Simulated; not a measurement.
# Stack of 1T-HgF2 under H-CC-Cl chair, upper layer turned by 180° in a perpendicular field, part 3 of 4

What dipole does a perpendicular field induce in the stack of 1T-HgF2 under H-CC-Cl chair, upper layer turned by 180°? A positive field points along +c.

Plane-wave DFT, PBEsol-D3(BJ), built-in PAW (the session's first sound run).

So far. Step 7 (Atoms held, field 0.25 V/Å): The dipole is 0.320 e·Å, 0.0899 e·Å from its value without field. Step 8 (Single point, field -0.25 V/Å): The dipole is 0.140 e·Å, -0.0904 e·Å from its value without field.

**9. Response, atoms held**

This step: plane-wave DFT, PBEsol-D3(BJ), built-in PAW; response to a field along the normal, atoms held.

The dipoles give the slope, and the difference of two potentials shows where the field is screened.

This step gave:

| Item | Value |
| --- | --- |
| equivalent conductor thickness p/(ε₀AE) | 9.304 Å |
| distance between the outer atoms | 9.006 Å |

The dipole of the cell by applied field:

| applied field (V/Å) | dipole of the cell (e·Å) |
| --- | --- |
| -0.250 | 0.140 |
| -0.030 | 0.220 |
| 0.000 | 0.230 |
| 0.030 | 0.241 |
| 0.150 | 0.284 |
| 0.250 | 0.320 |

Local field over the applied field, running mean. From the potentials at -0.03 and 0.03 V/Å; running mean over 2.5 Å. The local field over applied field by z:

| z (Å) | local field over applied field |
| --- | --- |
| 4.5 | 1.000 |
| 5.0 | 1.000 |
| 5.5 | 0.999 |
| 6.0 | 0.997 |
| 6.5 | 0.986 |
| 7.0 | 0.950 |
| 7.5 | 0.854 |
| 8.0 | 0.712 |
| 8.5 | 0.541 |
| 9.0 | 0.367 |
| 9.5 | 0.215 |
| 10.0 | 0.121 |
| 10.5 | 0.0729 |
| 11.0 | 0.0499 |
| 11.5 | 0.0394 |
| 12.0 | 0.0375 |
| 12.5 | 0.0349 |
| 13.0 | 0.0218 |
| 13.5 | 0.00951 |
| 14.0 | 0.0221 |
| 14.5 | 0.0429 |
| 15.0 | 0.0691 |
| 15.5 | 0.0840 |
| 16.0 | 0.118 |
| 16.5 | 0.142 |
| 17.0 | 0.175 |
| 17.5 | 0.261 |
| 18.0 | 0.414 |
| 18.5 | 0.573 |
| 19.0 | 0.726 |
| 19.5 | 0.861 |
| 20.0 | 0.940 |
| 20.5 | 0.976 |
| 21.0 | 0.990 |
| 21.5 | 0.996 |
| 22.0 | 0.998 |
| 22.5 | 0.999 |

Electrons, planar mean, per unit field. Table of induced electron density by z:

z (Å), induced electron density (e/Å³ per V/Å) and a bar from the least value:
```
      4.5    0.00000 #############
      5.0    0.00000 #############
      5.5    0.00000 #############
      6.0    0.00001 #############
      6.5    0.00004 #############
      7.0    0.00018 ##############
      7.5    0.00070 ################
      8.0    0.00229 ######################
      8.5    0.00416 ##############################
      9.0    0.00061 ################
      9.5    0.00107 #################
     10.0    0.00049 ###############
     10.5    0.00013 ##############
     11.0   -0.00017 ############
     11.5    0.00032 ##############
     12.0    0.00020 ##############
     12.5   -0.00026 ############
     13.0   -0.00016 ############
     13.5    0.00033 ##############
     14.0    0.00099 #################
     14.5   -0.00092 #########
     15.0   -0.00118 ########
     15.5   -0.00050 ###########
     16.0    0.00021 ##############
     16.5    0.00197 #####################
     17.0   -0.00275 ##
     17.5    0.00020 ##############
     18.0   -0.00278 ##
     18.5   -0.00322 
     19.0   -0.00169 ######
     19.5   -0.00071 ##########
     20.0   -0.00028 ############
     20.5   -0.00011 #############
     21.0   -0.00005 #############
     21.5   -0.00002 #############
     22.0   -0.00001 #############
     22.5    0.00000 #############
```

By hand: between -0.03 and 0.03 V/Å the dipole changes by 0.02162 e·Å, a slope of 0.3603 e·Å²/V. A perfect conductor of thickness t has p = ε₀AEt, so t = 180.95 × 0.3603 / 7.007 = 9.30 Å (e/ε₀ = 180.95 V·Å, A in Å²).

The induced dipole is that of a conductor 9.30 Å thick.

**10. Field on, atoms free, field 0.1 V/Å**

This step: plane-wave DFT, PBEsol-D3(BJ), built-in PAW.

Now the atoms may follow the field. A weak field makes forces of meV/Å to tens of meV/Å, so the force tolerance is set well below the usual one.

File input.yaml:

```yaml
crystal:
  lattice:
    - [2.8445468517, 0.0, 0.0]
    - [-1.4222734259, 2.4634498358, 0.0]
    - [0.0, 0.0, 27.0060758765]
  atoms:
    - { symbol: F, position: [0.6666666667, 0.3333333333, 0.3332583394] }
    - { symbol: Hg, position: [0.0, 0.0, 0.3924118749] }
    - { symbol: F, position: [0.3333333333, 0.6666666667, 0.454300601] }
    - { symbol: Cl, position: [0.6666666667, 0.3333333333, 0.5432549221] }
    - { symbol: C, position: [0.6666666667, 0.3333333333, 0.6082338132] }
    - { symbol: C, position: [0.0, 0.0, 0.6257142603] }
    - { symbol: H, position: [0.0, 0.0, 0.6667416606] }
kpoints:
  mp_grid: { grid: [12, 12, 1] }
hamiltonian:
  xc: pbesol
  dispersion: d3bj
scf:
  occupations: { method: fermi_dirac, width: 0.02585 }
  convergence: { dr2_threshold: 1.0e-10 }
efield:
  axis: 3
  dipole_correction: true
  ramp_position: 0.97
  ramp_width: 0.06
  amplitude: 0.1
relax:
  f_tol: 0.001
  max_steps: 60
output:
  write_potential: true
  write_density: true
  volumetric_format: npy
```

The run is started by

```
> dft run input.yaml --threads 4 --pin off --max-ram 6144MiB --backend cpu --events-out ev --progress --plain --runs-dir out
```

Numbers of over 12 decimals in the logs are rounded to 6 here.

What it wrote:

```text
[...]
Crystal: 7 atoms, lattice volume = 189.242 Å³
Basis set: ecut = 420 eV, 3703 PW (Γ), exchange–correlation on 40×40×384 points (8 copies of the dense FFT grid, shifted against one another)
Bands: 32, of which v1, the nominal top of the filled ones, is band 25 counted from 1 (24 counted from 0)
Symmetry: 6 space group operations
[...]
k-points: 19 of 144 (time reversal used)
[...]
SCF iter   1: F=—  HF=-16838.015933 eV  |F-HF|=—  |Δ(HF+E_count)|=         —  Δρ=6.64e-2  dr2=1.02e1  ethr=3.10e-3  p=0.039 e·Å  D=3.77e-2 V/Å  ΔV_dip=-1.02 eV  dr2_dipole=1.92e-1  V_vac-E_F(+/−)=7.15/5.76 eV  ⟨swp⟩=7.8  Hψ=3002  notcnv=0
[...]
SCF iter  14: F=-16835.034755 eV  HF=-16835.034755 eV  |F-HF|=1.31e-9  |Δ(HF+E_count)|=   1.21e-8  Δρ=1.32e-7  dr2=3.49e-11  ethr=1.00e-12  p=0.262 e·Å  D=2.51e-1 V/Å  ΔV_dip=-6.78 eV  dr2_dipole=8.20e-15  V_vac-E_F(+/−)=3.24/7.61 eV  ⟨swp⟩=8.1  Hψ=3357  notcnv=0
SCF 1 converged in 14 iterations: F = -16835.034755 eV  dr2 = 3.49e-11
[...]
relax step   1: F+E_penalty+E_count = -16835.03475528 eV  Δ(F+E_penalty+E_count) = +0.000e0 eV  max|allowed force component| = 3.165e-2 eV/Å  Δτ_max = 0.0000 Å  (14 SCF iters, accepted)
[...]
SCF iter   8: F=-16835.034797 eV  HF=-16835.034797 eV  |F-HF|=2.07e-10  |Δ(HF+E_count)|=  3.75e-10  Δρ=1.10e-7  dr2=2.38e-11  ethr=1.00e-12  p=0.263 e·Å  D=2.52e-1 V/Å  ΔV_dip=-6.79 eV  dr2_dipole=1.88e-12  V_vac-E_F(+/−)=3.24/7.62 eV  ⟨swp⟩=7.5  Hψ=3232  notcnv=0
SCF 2 converged in 8 iterations: F = -16835.034797 eV  dr2 = 2.38e-11
relax step   2: F+E_penalty+E_count = -16835.03479682 eV  Δ(F+E_penalty+E_count) = -4.154e-5 eV  max|allowed force component| = 8.658e-3 eV/Å  Δτ_max = 0.0042 Å  (8 SCF iters, accepted)
SCF iter   1: F=—  HF=-16835.034695 eV  |F-HF|=—  |Δ(HF+E_count)|=         —  Δρ=5.76e-5  dr2=3.53e-6  ethr=5.30e-8  p=0.263 e·Å  D=2.52e-1 V/Å  ΔV_dip=-6.79 eV  dr2_dipole=4.84e-8  V_vac-E_F(+/−)=3.24/7.62 eV  ⟨swp⟩=2.6  Hψ=1324  notcnv=0  defer=40
[...]
SCF iter   7: F=-16835.034799 eV  HF=-16835.034799 eV  |F-HF|=2.75e-9  |Δ(HF+E_count)|=   2.02e-8  Δρ=1.26e-7  dr2=2.32e-11  ethr=1.00e-12  p=0.263 e·Å  D=2.52e-1 V/Å  ΔV_dip=-6.79 eV  dr2_dipole=8.06e-13  V_vac-E_F(+/−)=3.24/7.62 eV  ⟨swp⟩=7.8  Hψ=3347  notcnv=0
SCF 3 converged in 7 iterations: F = -16835.034799 eV  dr2 = 2.32e-11
relax step   3: F+E_penalty+E_count = -16835.03479879 eV  Δ(F+E_penalty+E_count) = -1.968e-6 eV  max|allowed force component| = 4.699e-3 eV/Å  Δτ_max = 0.0007 Å  (7 SCF iters, accepted)
SCF iter   1: F=—  HF=-16835.034824 eV  |F-HF|=—  |Δ(HF+E_count)|=         —  Δρ=1.63e-5  dr2=6.92e-7  ethr=5.56e-9  p=0.263 e·Å  D=2.52e-1 V/Å  ΔV_dip=-6.79 eV  dr2_dipole=7.84e-9  V_vac-E_F(+/−)=3.24/7.62 eV  ⟨swp⟩=2.2  Hψ=1305  notcnv=0  defer=40
[...]
SCF iter   6: F=-16835.034799 eV  HF=-16835.034799 eV  |F-HF|=3.37e-9  |Δ(HF+E_count)|=   1.71e-8  Δρ=1.19e-7  dr2=1.95e-11  ethr=1.00e-12  p=0.263 e·Å  D=2.52e-1 V/Å  ΔV_dip=-6.79 eV  dr2_dipole=3.54e-12  V_vac-E_F(+/−)=3.24/7.62 eV  ⟨swp⟩=8.2  Hψ=3477  notcnv=0
SCF 4 converged in 6 iterations: F = -16835.034799 eV  dr2 = 1.95e-11
relax step   4: F+E_penalty+E_count = -16835.03479926 eV  Δ(F+E_penalty+E_count) = -4.681e-7 eV  max|allowed force component| = 5.288e-4 eV/Å  Δτ_max = 0.0002 Å  (6 SCF iters, accepted)
[...]
the band table was solved once a step of the walk had ended and its energy, with any forces and stress, was formed, with the checks that follow a solve (3793 applications of the Hamiltonian). They found nothing against the state; the energy, forces and stress were not computed again (output.eigenvalues in the input reference)
[...]
SCF converged after 6 iterations
Free energy (F): -16835.034799 eV
[...]
Internal energy: -16835.032496 eV  (E = F + TS)
E sigma→0 (E₀):  -16835.033648 eV
Entropy (-TS):   -0.002303 eV (-0.329 meV/atom)
Fermi energy:    0.293769 eV
Dipole field:    D = 0.251589 V/Å  (p = 0.263116 e·Å, saw-weighted, corrected)
Work function:   not extracted (applied field tilts the vacuum); planar V_es + V_field profile in the machine report
[...]
--- Forces (eV/Å), atoms counted from 1 ---
  atom   1  F     -0.00000000    -0.00000000    -0.00031204
  atom   2  Hg    -0.00000000    -0.00000000     0.00033039
  atom   3  F      0.00000000     0.00000000     0.00003725
  atom   4  Cl     0.00000000     0.00000000    -0.00025481
  atom   5  C      0.00000000    -0.00000000     0.00041744
  atom   6  C      0.00000000     0.00000000    -0.00052782
  atom   7  H     -0.00000000    -0.00000000     0.00031639
  max |Σ_I F_I| component: 6.81e-6 eV/Å
--- Band table (eV; the first three rows and the last of 19) ---
  k-point 0: bands = [... 21 lower, -1.6696, -1.6696, -0.2044, 0.5845, 0.5845, 2.2713, 3.1511, 3.8768, ... 3 higher]
  k-point 1: bands = [... 21 lower, -1.8288, -1.6785, -0.0131, 0.0719, 0.4912, 2.4156, 3.5470, 4.0441, ... 3 higher]
  k-point 2: bands = [... 21 lower, -2.1190, -1.6942, -1.1202, 0.2293, 0.4100, 2.8161, 3.6737, 4.4945, ... 3 higher]
  k-point 18: bands = [... 21 lower, -3.2938, -3.2754, -1.8566, -1.7777, 4.4312, 4.9336, 5.8350, 7.0313, ... 3 higher]
--- Relaxed structure (4 steps of the walk, 4 accepted, 0 SCFs on fresh bases) ---
  F+E_penalty+E_count = -16835.03479926 eV   max|allowed force component| = 5.288e-4 eV/Å
  atoms:
    - { symbol: F, position: [0.666667, 0.333333, 0.333123] }
[...]
- { symbol: F, position: [0.333333, 0.666667, 0.454185] }
    - { symbol: Cl, position: [0.666667, 0.333333, 0.543321] }
    - { symbol: C, position: [0.666667, 0.333333, 0.608324] }
    - { symbol: C, position: [-4.728341154885244e-17, -4.234496117766589e-17, 0.625798] }
    - { symbol: H, position: [-4.727271513062892e-17, -4.233817992024169e-17, 0.666814] }
```

The job ended after 12 s (4 threads of Arm Neoverse V1, shared host; peak memory 0.51 GiB; 44 s of CPU time).

Hardly anything moved in the relaxation; the energy changed by under 0.2 meV an atom.

Numbers from this step:

| Quantity | Value |
| --- | --- |
| energy at zero smearing | -16835.0336 eV |
| dipole along the normal | 0.2631 e·Å |

The relaxation took 4 steps and lowered the energy by 4.4e-5 eV; the largest force on the free atoms ends at 5.3e-4 eV/Å.

The dipole is 0.263 e·Å, 0.0327 e·Å from its value without field.

**11. Field on, atoms free, field -0.1 V/Å**

The opposite sign, again from the field-free geometry; the difference of the two cancels what relaxes without a field.

Edit input.yaml of step 10 so:

```diff
@@ -26,3 +26,3 @@
   ramp_width: 0.06
-  amplitude: 0.1
+  amplitude: -0.1
 relax:
```

What it wrote:

```text
[...]
Crystal: 7 atoms, lattice volume = 189.242 Å³
Basis set: ecut = 420 eV, 3703 PW (Γ), exchange–correlation on 40×40×384 points (8 copies of the dense FFT grid, shifted against one another)
Bands: 32, of which v1, the nominal top of the filled ones, is band 25 counted from 1 (24 counted from 0)
Symmetry: 6 space group operations
[...]
- { symbol: Hg, position: [-4.717495250204697e-17, -4.227620089726165e-17, 0.392382] }
    - { symbol: F, position: [0.333333, 0.666667, 0.454229] }
    - { symbol: Cl, position: [0.666667, 0.333333, 0.543285] }
    - { symbol: C, position: [0.666667, 0.333333, 0.608234] }
    - { symbol: C, position: [-4.720924099645783e-17, -4.2297938931660547e-17, 0.625720] }
    - { symbol: H, position: [-4.721890274425753e-17, -4.2304064234320586e-17, 0.666758] }
[key lines of the parts left out:]
SCF converged after 4 iterations
Free energy (F): -16834.989535 eV
Fermi energy:    0.326066 eV
Dipole field:    D = 0.181206 V/Å  (p = 0.189509 e·Å, saw-weighted, corrected)
```

It took 14 s on 4 threads; peak memory 0.5 GiB; 53 s of CPU time.

No atom moved by 0.005 Å in the relaxation.

This step gave:

| Quantity | Value |
| --- | --- |
| energy at zero smearing | -16834.9886 eV |
| dipole along the normal | 0.1895 e·Å |

The relaxation took 5 steps and lowered the energy by 3.9e-5 eV; the largest force on the free atoms ends at 5.3e-4 eV/Å.

The dipole is 0.190 e·Å, -0.0409 e·Å from its value without field.

**12. Response, atoms relaxed**

This step: plane-wave DFT, PBEsol-D3(BJ), built-in PAW; response to a field along the normal, atoms relaxed.

The same analysis on the two relaxed runs holds the ionic part too; their mesh is coarser, so small differences from the held value can come from that.

This step gave:

| Item | Value |
| --- | --- |
| equivalent conductor thickness p/(ε₀AE) | 9.504 Å |
| distance between the outer atoms | 9.005 Å |

Table of dipole of the cell by applied field:

| applied field (V/Å) | dipole of the cell (e·Å) |
| --- | --- |
| -0.1000 | 0.190 |
| 0.1000 | 0.263 |

Local field over the applied field, running mean. From the potentials at -0.1 and 0.1 V/Å; running mean over 2.5 Å. Local field over applied field against z:

| z (Å) | local field over applied field |
| --- | --- |
| 4.5 | 1.000 |
| 5.0 | 1.000 |
| 5.5 | 0.999 |
| 6.0 | 0.996 |
| 6.5 | 0.980 |
| 7.0 | 0.879 |
| 7.5 | 0.732 |
| 8.0 | 0.790 |
| 8.5 | 0.531 |
| 9.0 | 0.307 |
| 9.5 | 0.254 |
| 10.0 | 0.242 |
| 10.5 | -0.0696 |
| 11.0 | 0.0164 |
| 11.5 | 0.0908 |
| 12.0 | 0.0185 |
| 12.5 | -0.00677 |
| 13.0 | 0.0590 |
| 13.5 | -0.0116 |
| 14.0 | -0.0575 |
| 14.5 | 0.0815 |
| 15.0 | 0.146 |
| 15.5 | -0.00771 |
| 16.0 | 8.4e-4 |
| 16.5 | 0.154 |
| 17.0 | 0.0847 |
| 17.5 | 0.142 |
| 18.0 | 0.453 |
| 18.5 | 0.677 |
| 19.0 | 0.727 |
| 19.5 | 0.882 |
| 20.0 | 0.944 |
| 20.5 | 0.977 |
| 21.0 | 0.990 |
| 21.5 | 0.996 |
| 22.0 | 0.998 |
| 22.5 | 0.999 |

The induced electron density oscillates, so the rows of the table below give means over windows of 1 Å about each position, cut where the curve ends. Its maxima inside the range that stand out by 2 % of the span (Å: e/Å³ per V/Å): 8.7: 0.0624, 10.3: 0.0148, 12.0: 0.0131, 13.5: -0.00116, 15.2: 0.00201, 17.3: 0.00779. Its minima: 9.3: -0.0543, 11.0: -0.0166, 12.5: -0.0142, 14.1: -0.00407, 16.2: -0.00829.

Electrons, planar mean, per unit field. Table of induced electron density by z; means over each step:

z (Å), induced electron density (e/Å³ per V/Å) and a bar from the least value:
```
        5     0.0000 #############
        6     0.0000 #############
        7     0.0004 #############
        8     0.0118 ##############################
        9     0.0030 #################
       10     0.0011 ###############
       11    -0.0090 
       12     0.0036 ##################
       13    -0.0058 #####
       14    -0.0027 #########
       15     0.0000 #############
       16    -0.0059 ####
       17     0.0045 ####################
       18     0.0008 ##############
       19    -0.0014 ###########
       20    -0.0003 #############
       21    -0.0001 #############
       22     0.0000 #############
```

The induced dipole is that of a conductor 9.50 Å thick.

**13. With spin-orbit coupling, k-mesh 12×12×1**

This step: plane-wave DFT, PBE, fully relativistic PAW with spin-orbit coupling.

Heavy atoms split their bands by spin-orbit coupling, so this run uses fully relativistic files and two-component states.

input.yaml, the sections that differ from step 11:

```yaml
kpoints:
  mp_grid: { grid: [12, 12, 1] }
  band_path:
    path: [[0, 0, 0], [0.5, 0, 0], [0.33333333, 0.33333333, 0], [0, 0, 0]]
    npoints: 16
hamiltonian:
  xc: pbe
  pseudopotentials: { kind: paw_fr }
magnetization:
  noncollinear: true
  spin_orbit: true
scf:
  occupations: { method: fermi_dirac, width: 0.02585 }
  convergence: { dr2_threshold: 1.0e-09 }
efield:
  axis: 3
  dipole_correction: true
  ramp_position: 0.97
  ramp_width: 0.06
  amplitude: 0
# crystal, output: as in step 11
# relax: removed
```

What it wrote:

```text
[...]
non-collinear run that drives no moment, with spin-orbit: no starting moment large enough to seed its density (crystal.atoms[].spin), no starting occupations that ask for one, no magnetisation constraint and no magnetic field, so the semilocal B_xc is pinned to zero
Crystal: 7 atoms, lattice volume = 189.242 Å³
Basis set: ecut = 420 eV, 3703 PW (Γ)
Bands: 64, of which v1, the nominal top of the filled ones, is band 50 counted from 1 (49 counted from 0)
Symmetry: 6 space group operations + 6 with time reversal
[...]
k-points: 19 of 144 (time reversal used)
Projection manifold: j_resolved (fully-relativistic pseudo-atomic orbitals)
[...]
SCF iter   1: F=—  HF=-17066.367902 eV  |F-HF|=—  |Δ(HF+E_count)|=         —  Δρ=7.14e-2  dr2=1.16e1  dr2_m=0.00e0 (ungated)  ethr=3.10e-3  |M|=0.00e0 ∫|m|=0.00e0 μB  |m|>n=0.0e0 m-floor=0.0e0 τ_xc=0.0e0  β_m=1.00  p=0.000 e·Å  D=3.44e-6 V/Å  ΔV_dip=-0.00 eV  dr2_dipole=9.20e-2  V_vac-E_F(+/−)=6.43/6.43 eV  ⟨swp⟩=7.6  Hψ=6043  notcnv=0  defer=36
[...]
spin=Noncollinear: LDOS preconditioning applied to the charge; magnetization (m_x, m_y, m_z) channels mix plain (no charge-response kernel on spin).
SCF iter   2: F=—  HF=-17064.928705 eV  |F-HF|=—  |Δ(HF+E_count)|=    1.44e0  Δρ=6.79e-2  dr2=2.80e1  dr2_m=0.00e0 (ungated)  ethr=3.10e-3  |M|=0.00e0 ∫|m|=0.00e0 μB  |m|>n=0.0e0 m-floor=0.0e0 τ_xc=0.0e0  β_m=0.58  p=0.391 e·Å  D=3.74e-1 V/Å  ΔV_dip=-10.10 eV  dr2_dipole=2.24e1  V_vac-E_F(+/−)=-0.64/9.46 eV  ⟨swp⟩=8.5  Hψ=4472  notcnv=0  defer=142  recentre
[...]
SCF iter  14: F=-17063.094320 eV  HF=-17063.094320 eV  |F-HF|=1.53e-9  |Δ(HF+E_count)|=   4.24e-8  Δρ=7.23e-7  dr2=8.86e-10  dr2_m=0.00e0 (ungated)  ethr=2.00e-12  |M|=0.00e0 ∫|m|=0.00e0 μB  |m|>n=0.0e0 m-floor=0.0e0 τ_xc=0.0e0  p=0.224 e·Å  D=2.14e-1 V/Å  ΔV_dip=-5.77 eV  dr2_dipole=7.88e-11  V_vac-E_F(+/−)=2.50/8.28 eV  ⟨swp⟩=15.4  Hψ=7051  notcnv=0
SCF 1 converged in 14 iterations: F = -17063.094320 eV  dr2 = 8.86e-10
[...]
SCF converged after 14 iterations
Magnetization: |M| = 0.0000 μB,  M = (+0.0000, +0.0000, +0.0000) μB
Absolute magnetization: 0.0000 μB (∫|m|)
  site 0: m = (+0.0000, +0.0000, +0.0000) μB, |m| = 0.0000 μB  (R = 0.95 Å)
  site 1: m = (+0.0000, +0.0000, +0.0000) μB, |m| = 0.0000 μB  (R = 0.95 Å)
  site 2: m = (+0.0000, +0.0000, +0.0000) μB, |m| = 0.0000 μB  (R = 0.97 Å)
  site 3: m = (+0.0000, +0.0000, +0.0000) μB, |m| = 0.0000 μB  (R = 0.72 Å)
  site 4: m = (+0.0000, +0.0000, +0.0000) μB, |m| = 0.0000 μB  (R = 0.70 Å)
  site 5: m = (+0.0000, +0.0000, +0.0000) μB, |m| = 0.0000 μB  (R = 0.46 Å)
  site 6: m = (+0.0000, +0.0000, +0.0000) μB, |m| = 0.0000 μB  (R = 0.46 Å)
Free energy (F): -17063.094320 eV
[...]
Internal energy: -17063.092334 eV  (E = F + TS)
E sigma→0 (E₀):  -17063.093327 eV
Entropy (-TS):   -0.001987 eV (-0.284 meV/atom)
Fermi energy:    0.362035 eV
Dipole field:    D = 0.213742 V/Å  (p = 0.223536 e·Å, saw-weighted, corrected)
Work function:   Φ+ = 2.5036 eV   Φ− = 8.2759 eV
[...]
--- Band table (eV; the first three rows and the last of 19) ---
  k-point 0: bands = [... 46 lower, -0.1169, -0.1169, 0.5855, 0.5855, 0.6840, 0.6840, 2.0691, 2.0691, ... 10 higher]
  k-point 1: bands = [... 46 lower, 0.0580, 0.0717, 0.1262, 0.1343, 0.5469, 0.5483, 2.2152, 2.2175, ... 10 higher]
  k-point 2: bands = [... 46 lower, -1.0614, -1.0343, 0.2845, 0.2853, 0.4829, 0.4904, 2.6314, 2.6337, ... 10 higher]
  k-point 18: bands = [... 46 lower, -1.8071, -1.7298, -1.6957, -1.6427, 4.5456, 4.5466, 5.0389, 5.0442, ... 10 higher]
```

Elapsed: 61 s, on 4 threads; peak memory 1.4 GiB.

This step gave:

```yaml
energy_at_zero_smearing: -17063.0933 eV
work_function_upper_face: 2.504 eV
work_function_lower_face: 8.276 eV
dipole_along_the_normal: 0.2235 e·Å
step_between_the_vacuum_levels: -5.772 eV
```

Electronic bands along the path, in eV, zero at the Fermi level:

| point | band 47 | band 48 | band 49 | band 50 | band 51 | band 52 | band 53 | band 54 |
| --- | --- | --- | --- | --- | --- | --- | --- | --- |
| Γ | -0.48 | -0.48 | 0.22 | 0.22 | 0.32 | 0.32 | 1.71 | 1.71 |
| halfway | -2.03 | -1.99 | -0.42 | -0.42 | 0.56 | 0.57 | 2.77 | 2.77 |
| M | -1.89 | -1.89 | -1.04 | -1.04 | 2.77 | 2.77 | 3.00 | 3.00 |
| halfway | -2.19 | -2.15 | -1.90 | -1.87 | 3.81 | 3.83 | 4.04 | 4.07 |
| K | -2.17 | -2.09 | -2.06 | -2.00 | 4.18 | 4.18 | 4.68 | 4.68 |
| halfway | -2.13 | -2.04 | -1.17 | -1.17 | 0.83 | 0.85 | 3.32 | 3.33 |
| Γ | -0.48 | -0.48 | 0.22 | 0.22 | 0.32 | 0.32 | 1.71 | 1.71 |

The work function of the upper face is 2.50 eV.

[end of part 3 of 4]

[Logs are printed without paths, hosts, clocks, repeated set-up lines and the standing remarks that a program may print on its own settings, such as how far it seeks lower states.]

[Hosts, paths, dates, database ids (printed as entryN), source tags and the programs' standing remarks are cut or masked in the printed files.]

[Maps of the electrostatic potential energy from the program leave out the sawtooth potential of an applied field or a dipole correction, so their vacuum need not be flat; planar profiles and work functions include it.]
